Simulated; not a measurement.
# B on Ru(0001): change of the work function, part 4 of 5

How does B on the fcc site change the work function of Ru(0001) as the layer fills?

Plane-wave DFT, PBE, built-in PAW.

So far, work function, upper face (eV): step 2 (the clean slab) 5.03; step 3 (17 atoms, coverage 0.25 ML, cell 2x2) 5.32; step 4 (18 atoms, coverage 0.5 ML, cell 2x2) 5.10; step 5 (5 atoms, coverage 1 ML, cell 1x1) 4.01.

## (7) The slab at 0.25 ML, atoms frozen

This step: plane-wave DFT, PBE, built-in PAW.

System of this step: B/Ru(0001). The cell holds 17 atoms: 16 Ru and 1 B. Its edges and angles: a = 5.400 Å, b = 5.400 Å, c = 26.068 Å, α = 90.0°, β = 90.0°, γ = 60.0°. Vacuum lies along c.

To see where the charge goes, the covered slab, the bare substrate and the adsorbate layer are each run at the same frozen positions and on the same grid.

The input, input.yaml:

```yaml
crystal:
  lattice:
    - [5.4, 0.0, 0.0]
    - [2.7, 4.6765371804, 0.0]
    - [0.0, 0.0, 26.0683524511]
  atoms:
    - { symbol: Ru, position: [0.3333333333, 0.3333333333, 0.3452462144] }
    - { symbol: Ru, position: [0.0, 0.0, 0.427276715] }
    - { symbol: Ru, position: [0.3332811648, 0.3332811648, 0.5103641542] }
    - { symbol: Ru, position: [-0.0052116872, -0.0052116872, 0.5922493566] }
    - { symbol: Ru, position: [0.3333333333, 0.8333333333, 0.3452462144] }
    - { symbol: Ru, position: [0.0, 0.5, 0.427276715] }
    - { symbol: Ru, position: [0.3332811648, 0.8334376705, 0.5103641542] }
    - { symbol: Ru, position: [-0.0052116872, 0.5104233744, 0.5922493566] }
    - { symbol: Ru, position: [0.8333333333, 0.3333333333, 0.3452462144] }
    - { symbol: Ru, position: [0.5, 0.0, 0.427276715] }
    - { symbol: Ru, position: [0.8334376705, 0.3332811648, 0.5103641542] }
    - { symbol: Ru, position: [0.5104233744, -0.0052116872, 0.5922493566] }
    - { symbol: Ru, position: [0.8333333333, 0.8333333333, 0.3452462144] }
    - { symbol: Ru, position: [0.5, 0.5, 0.427276715] }
    - { symbol: Ru, position: [0.8333333333, 0.8333333333, 0.5070167843] }
    - { symbol: Ru, position: [0.5, 0.5, 0.5902283452] }
    - { symbol: B, position: [0.1666666667, 0.1666666667, 0.639775992] }
kpoints:
  mp_grid: { grid: [7, 7, 1] }
hamiltonian:
  xc: pbe
scf:
  occupations: { method: fermi_dirac, width: 0.1 }
  convergence: { dr2_threshold: 1.0e-08 }
efield:
  axis: 3
  dipole_correction: true
  ramp_position: 0.97
  ramp_width: 0.06
output:
  write_potential: true
  write_density: true
  volumetric_format: npy
```

Run with:

```console
$ dft run input.yaml --threads 4 --pin off --max-ram 12288MiB --backend cpu --events-out ev --progress --plain --runs-dir out
```

Numbers of over 12 decimals in the logs are rounded to 6 here.

The log of the run:

```text
[...]
Crystal: 17 atoms, lattice volume = 658.312 Å³
Basis set: ecut = 420 eV, 12813 PW (Γ)
Bands: 156, of which v1, the nominal top of the filled ones, is band 130 counted from 1 (129 counted from 0)
Symmetry: 6 space group operations
[...]
k-points: 8 of 49 (time reversal used)
[...]
SCF iter   1: F=—  HF=-94206.461563 eV  |F-HF|=—  |Δ(HF+E_count)|=         —  Δρ=9.30e-3  dr2=3.09e0  ethr=1.77e-3  p=0.005 e·Å  D=1.43e-3 V/Å  ΔV_dip=-0.04 eV  dr2_dipole=3.06e-1  V_vac-E_F(+/−)=4.71/4.75 eV  ⟨swp⟩=8.0  Hψ=5356  notcnv=0  defer=1
[...]
SCF iter  10: F=-94206.392761 eV  HF=-94206.392761 eV  |F-HF|=6.24e-9  |Δ(HF+E_count)|=   2.99e-8  Δρ=6.10e-7  dr2=3.04e-9  ethr=3.86e-12  p=-0.037 e·Å  D=-1.03e-2 V/Å  ΔV_dip=0.27 eV  dr2_dipole=1.25e-10  V_vac-E_F(+/−)=5.32/5.05 eV  ⟨swp⟩=7.2  Hψ=3243  notcnv=0
SCF 1 converged in 10 iterations: F = -94206.392761 eV  dr2 = 3.04e-9
[...]
SCF converged after 10 iterations
Free energy (F): -94206.392761 eV
[...]
Internal energy: -94205.772946 eV  (E = F + TS)
E sigma→0 (E₀):  -94206.082853 eV
Entropy (-TS):   -0.619815 eV (-36.460 meV/atom)
Fermi energy:    4.487783 eV
Dipole field:    D = -0.010267 V/Å  (p = -0.037352 e·Å, saw-weighted, corrected)
Work function:   Φ+ = 5.3203 eV   Φ− = 5.0527 eV
[...]
--- Band table (eV; the first three rows and the last of 8) ---
  k-point 0: bands = [... 126 lower, 5.1950, 5.1950, 5.1978, 5.4590, 5.4590, 5.4811, 5.6000, 5.6000, ... 22 higher]
  k-point 1: bands = [... 126 lower, 4.7126, 5.0130, 5.1103, 5.1813, 5.2546, 5.3380, 5.4175, 5.5047, ... 22 higher]
  k-point 2: bands = [... 126 lower, 4.2921, 4.3746, 4.4608, 4.7022, 4.8243, 4.8752, 5.0043, 5.0280, ... 22 higher]
  k-point 7: bands = [... 126 lower, 3.9591, 4.0370, 4.1543, 4.2077, 4.3280, 4.5930, 4.6999, 4.8107, ... 22 higher]
```

Wall time 33 s (4 threads of Arm Neoverse V2, shared host); peak memory 2.4 GiB.

In the SCF lines HF is the Harris–Foulkes energy and dr2 the Hartree energy of the density residual, in eV; the loop may stop once dr2 is under the threshold and the program's other checks hold. Hψ counts applications of the Hamiltonian.

Numbers from this step:

| Property | Result |
| --- | --- |
| energy at zero smearing | -94206.0829 eV |
| work function, upper face | 5.320 eV |
| work function, lower face | 5.053 eV |
| dipole along the normal | -0.03735 e·Å |
| step between the vacuum levels | 0.2676 eV |

The work function of the upper face is 5.32 eV.

## (8) The substrate of the 0.25 ML cell alone

System of this step: B/Ru(0001), substrate alone, atoms held. The cell holds 16 atoms: 16 Ru. Cell: a = 5.400 Å, b = 5.400 Å, c = 26.068 Å, α = 90.0°, β = 90.0°, γ = 60.0°. Vacuum lies along c.

The second part, atoms unmoved.

input.yaml, as its differences from that of step 7:

```diff
@@ -22,3 +22,2 @@
     - { symbol: Ru, position: [0.5, 0.5, 0.5902283452] }
-    - { symbol: B, position: [0.1666666667, 0.1666666667, 0.639775992] }
 kpoints:
```

The log of the run:

```text
[...]
Crystal: 16 atoms, lattice volume = 658.312 Å³
Basis set: ecut = 420 eV, 12813 PW (Γ)
Bands: 154, of which v1, the nominal top of the filled ones, is band 128 counted from 1 (127 counted from 0)
Symmetry: 6 space group operations
[...]
k-points: 8 of 49 (time reversal used)
[...]
SCF iter   1: F=—  HF=-94050.754417 eV  |F-HF|=—  |Δ(HF+E_count)|=         —  Δρ=6.89e-3  dr2=1.05e0  ethr=1.77e-3  p=0.001 e·Å  D=2.10e-4 V/Å  ΔV_dip=-0.01 eV  dr2_dipole=1.85e-2  V_vac-E_F(+/−)=4.75/4.75 eV  ⟨swp⟩=8.0  Hψ=5179  notcnv=0
[...]
SCF iter  10: F=-94050.746834 eV  HF=-94050.746834 eV  |F-HF|=9.17e-10  |Δ(HF+E_count)|=   2.31e-9  Δρ=4.02e-7  dr2=1.28e-9  ethr=3.91e-12  p=-0.001 e·Å  D=-2.47e-4 V/Å  ΔV_dip=0.01 eV  dr2_dipole=9.94e-12  V_vac-E_F(+/−)=5.09/5.09 eV  ⟨swp⟩=4.2  Hψ=3005  notcnv=0
SCF 1 converged in 10 iterations: F = -94050.746834 eV  dr2 = 1.28e-9
[...]
SCF converged after 10 iterations
Free energy (F): -94050.746834 eV
[...]
Internal energy: -94050.088613 eV  (E = F + TS)
E sigma→0 (E₀):  -94050.417723 eV
Entropy (-TS):   -0.658221 eV (-41.139 meV/atom)
Fermi energy:    4.405734 eV
Dipole field:    D = -0.000244 V/Å  (p = -0.000889 e·Å, saw-weighted, corrected)
Work function:   Φ+ = 5.0944 eV   Φ− = 5.0880 eV
[...]
--- Band table (eV; the first three rows and the last of 8) ---
  k-point 0: bands = [... 124 lower, 4.6168, 4.6168, 5.3577, 5.3577, 5.4650, 5.4788, 5.4788, 5.5271, ... 22 higher]
  k-point 1: bands = [... 124 lower, 4.5438, 4.5710, 4.8305, 5.1957, 5.1991, 5.2989, 5.3402, 5.3778, ... 22 higher]
  k-point 2: bands = [... 124 lower, 4.2414, 4.2790, 4.3233, 4.4707, 4.4951, 4.9293, 4.9540, 4.9920, ... 22 higher]
  k-point 7: bands = [... 124 lower, 3.7806, 3.9738, 4.0435, 4.0801, 4.1466, 4.3324, 4.3337, 4.6278, ... 22 higher]
```

The job ended after 32 s (4 threads; peak memory 2.3 GiB; 2 min of CPU time).

Numbers from this step:

- energy at zero smearing: -94050.4177 eV
- work function, upper face: 5.094 eV
- dipole along the normal: -8.89e-4 e·Å

The work function of the upper face is 5.09 eV.

## (9) The adsorbate layer of the 0.25 ML cell alone

System of this step: B/Ru(0001), adsorbate layer alone, atoms held. The cell holds 1 atom: 1 B. Its edges and angles: a = 5.400 Å, b = 5.400 Å, c = 26.068 Å, α = 90.0°, β = 90.0°, γ = 60.0°. Vacuum lies along c.

The third part; a free layer of atoms may carry a moment, so spin is on.

input.yaml, the sections that differ from step 8:

```yaml
crystal:
  lattice:
    - [5.4, 0.0, 0.0]
    - [2.7, 4.6765371804, 0.0]
    - [0.0, 0.0, 26.0683524511]
  atoms:
    - { symbol: B, position: [0.1666666667, 0.1666666667, 0.639775992], spin: 1.0 }
magnetization:
  spin_polarized: true
# kpoints, hamiltonian, scf, efield, output: as in step 8
```

The log of the run:

```text
[...]
Crystal: 1 atoms, lattice volume = 658.312 Å³
Basis set: ecut = 420 eV, 12813 PW (Γ)
Bands: 6, of which v1, the nominal top of the filled ones, is band 2 counted from 1 (1 counted from 0)
Symmetry: 12 space group operations
k-points: 8 of 49
[...]
Starting moments: Σ|m| = 1 μB on 1 of 1 site
[...]
SCF iter   6: F=—  HF=-149.722346 eV  |F-HF|=—  |Δ(HF+E_count)|=   6.17e-4  Δρ=2.70e-4 (↑2.70e-4 ↓1.30e-4)  dr2=1.63e-4  dr2_m=2.25e-4  M=1.000 μB ∫|m|=1.000 μB  β_m=1.20  ethr=6.94e-7  p=0.000 e·Å  D=4.81e-7 V/Å  ΔV_dip=-0.00 eV  dr2_dipole=3.41e-15  V_vac-E_F(+/−)=4.16/4.16 eV  ⟨swp⟩=2.7  Hψ=142  notcnv=0
[...]
spin-set hold released at iteration 6 (site moments contracting): the magnetisation degrees of freedom join the quasi-Newton model from the next iteration; the mixer history was flushed
SCF iter   7: F=—  HF=-149.723878 eV  |F-HF|=—  |Δ(HF+E_count)|=   1.53e-3  Δρ=5.80e-4 (↑5.80e-4 ↓5.90e-5)  dr2=2.18e-3  dr2_m=4.12e-4  M=1.000 μB ∫|m|=1.000 μB  β_m=1.20  ethr=6.94e-7  p=0.000 e·Å  D=4.94e-7 V/Å  ΔV_dip=-0.00 eV  dr2_dipole=1.01e-13  V_vac-E_F(+/−)=4.15/4.15 eV  ⟨swp⟩=3.5  Hψ=202  notcnv=0
density mixer auto → broyden: no gap read (density of states about μ 2.56 of a free-electron gas's, 8 screened modes)
SCF iter   8: F=—  HF=-149.721099 eV  |F-HF|=—  |Δ(HF+E_count)|=   2.78e-3  Δρ=1.17e-3 (↑1.17e-3 ↓4.14e-4)  dr2=1.11e-2  dr2_m=1.55e-3  M=1.000 μB ∫|m|=1.000 μB  β_m=1.20  ethr=6.94e-7  p=0.000 e·Å  D=5.49e-7 V/Å  ΔV_dip=-0.00 eV  dr2_dipole=4.02e-15  V_vac-E_F(+/−)=4.13/4.13 eV  ⟨swp⟩=3.6  Hψ=367  notcnv=0  κ⁻¹=1.0e0(r=1)
[...]
SCF iter  19: F=-149.731287 eV  HF=-149.731287 eV  |F-HF|=3.04e-10  |Δ(HF+E_count)|=   1.09e-7  Δρ=3.19e-7 (↑3.19e-7 ↓1.21e-7)  dr2=6.62e-10  dr2_m=1.62e-10  M=0.999 μB ∫|m|=0.999 μB  ethr=3.33e-10  p=0.000 e·Å  D=2.35e-7 V/Å  ΔV_dip=-0.00 eV  dr2_dipole=2.44e-15  V_vac-E_F(+/−)=4.00/4.00 eV  ⟨swp⟩=4.1  Hψ=454  notcnv=0
SCF 1 converged in 19 iterations: F = -149.731287 eV  dr2 = 6.62e-10
[...]
at 3 of the mixer's solves, the last at iteration 10, it left a direction of its history that read negative out of its fit and stepped the other way along it
[...]
this state was not tested for a lower state beside it, because the mixer in use, unlike msr1, does not test its closes by its own steps (another_mixer; see scf.mixing.algorithm and scf.lower_state_search)
SCF converged after 19 iterations
Magnetization: 0.9986 μB (1.9993 up, 1.0007 down)
Absolute magnetization: 0.9991 μB (∫|ρ↑−ρ↓|, with the PAW one-centre terms)
[...]
Per-site moments (μB) at R_I (Å): [(0.947042, 2.227500)]
Free energy (F): -149.731287 eV
[...]
Internal energy: -149.613747 eV  (E = F + TS)
E sigma→0 (E₀):  -149.672517 eV
Entropy (-TS):   -0.117540 eV (-117.540 meV/atom)
Fermi energy:    -3.826406 eV
Dipole field:    D = 0.000000 V/Å  (p = 0.000001 e·Å, saw-weighted, corrected)
Work function:   Φ+ = 4.0022 eV   Φ− = 4.0022 eV
[...]
--- Band table (eV; the first three rows and the last of 16) ---
[...]
```

It took 4.2 s on 4 threads; peak memory 0.72 GiB.

This step gave:

```
energy at zero smearing   : -149.6725 eV
total moment              : 0.9986 μB
site moments              : 0.9470 μB
work function, upper face : 4.002 eV
dipole along the normal   : 9.88e-7 e·Å
```

Site moment by atom:

```
atom  site moment (μB)
  B1             0.947
```

The free layer carries a moment of 1.0 μB a cell.

## (10) Where the charge went at 0.25 ML

This step: plane-wave DFT, PBE, built-in PAW; density difference on adsorption.

The densities of the parts are taken from that of the whole and averaged over planes; the first moment of what is left gives the step in the potential.

This step gave:

- largest charge moved: -0.004372 e/Å²
- potential step from the moved charge: 0.2616 eV

The electron density difference oscillates, so the rows of the table below give means over windows of 0.5 Å about each position, cut where the curve ends. Its maxima inside the range that stand out by 2 % of the span (Å: e/Å³): 8.25: 3.3e-4, 9.99: 3.3e-4, 11.15: 0.00220, 12.89: 0.00280, 13.61: 0.00373, 14.92: -0.00204, 15.50: -0.00112, 16.37: 0.0129. Its minima: 9.27: -9.3e-5, 10.72: -0.00151, 11.59: -0.00150, 13.32: -0.00345, 14.48: -0.00312, 15.21: -0.00325, 15.79: -0.00659, 17.38: -0.00231.

Planar mean, whole system less its parts. Table of electron density difference by z; means over each step:

```
z (Å)  electron density difference (e/Å³)
  4.5                             -1.2e-6
  5.0                             -3.6e-6
  5.5                             -1.0e-5
  6.0                             -2.6e-5
  6.5                             -6.4e-5
  7.0                             -1.2e-4
  7.5                             -1.2e-4
  8.0                              1.3e-4
  8.5                              1.8e-4
  9.0                              7.7e-5
  9.5                              9.3e-5
 10.0                              2.8e-4
 10.5                             -6.0e-4
 11.0                              4.7e-4
 11.5                             -6.7e-4
 12.0                             -3.1e-4
 12.5                              8.8e-4
 13.0                              2.7e-4
 13.5                              7.0e-4
 14.0                              3.7e-4
 14.5                            -0.00273
 15.0                            -0.00259
 15.5                            -0.00287
 16.0                             0.00185
 16.5                             0.00852
 17.0                             -6.7e-4
 17.5                            -0.00191
 18.0                             -7.5e-4
 18.5                             -2.4e-4
 19.0                             -9.3e-5
 19.5                             -3.6e-5
 20.0                             -1.4e-5
 20.5                             -5.2e-6
 21.0                             -1.9e-6
 21.5                             -6.5e-7
```

The electrons moved below z oscillates, so the rows of the table below give means over windows of 0.5 Å about each position, cut where the curve ends. Its maxima inside the range that stand out by 2 % of the span (Å: e/Å²): 10.28: 2.3e-4, 11.30: 2.7e-4, 13.03: 7.2e-4, 13.90: 0.00106, 16.80: 0.00205. Its minima: 7.82: -1.8e-4, 10.86: -3.0e-4, 12.17: -3.5e-4, 13.32: -2.7e-4, 15.93: -0.00437.

Planar mean, whole system less its parts. The electrons moved below z by z; means over each step:

```csv
z (Å),electrons moved below z (e/Å²)
4.0,-1.9e-7
4.5,-6.0e-7
5.0,-1.9e-6
5.5,-5.5e-6
6.0,-1.5e-5
6.5,-4.0e-5
7.0,-8.9e-5
7.5,-1.6e-4
8.0,-1.4e-4
8.5,-3.0e-5
9.0,1.3e-5
9.5,3.9e-5
10.0,1.7e-4
10.5,8.3e-5
11.0,-7.4e-5
11.5,1.6e-5
12.0,-3.3e-4
12.5,-1.5e-4
13.0,4.6e-4
13.5,1.3e-4
14.0,9.1e-4
14.5,-9.3e-5
15.0,-0.00140
15.5,-0.00265
16.0,-0.00348
16.5,8.0e-4
17.0,0.00180
17.5,8.6e-4
18.0,3.0e-4
18.5,1.1e-4
19.0,4.2e-5
19.5,1.6e-5
20.0,6.0e-6
20.5,2.2e-6
21.0,7.8e-7
21.5,2.9e-7
```

(Part 4 of 5 ends here.)

[Logs are printed without paths, hosts, clocks, repeated set-up lines and the standing remarks that a program may print on its own settings, such as how far it seeks lower states.]

[Hosts, paths, dates, database ids (printed as entryN), source tags and the programs' standing remarks are cut or masked in the printed files.]

[Maps of the electrostatic potential energy from the program leave out the sawtooth potential of an applied field or a dipole correction, so their vacuum need not be flat; planar profiles and work functions include it.]
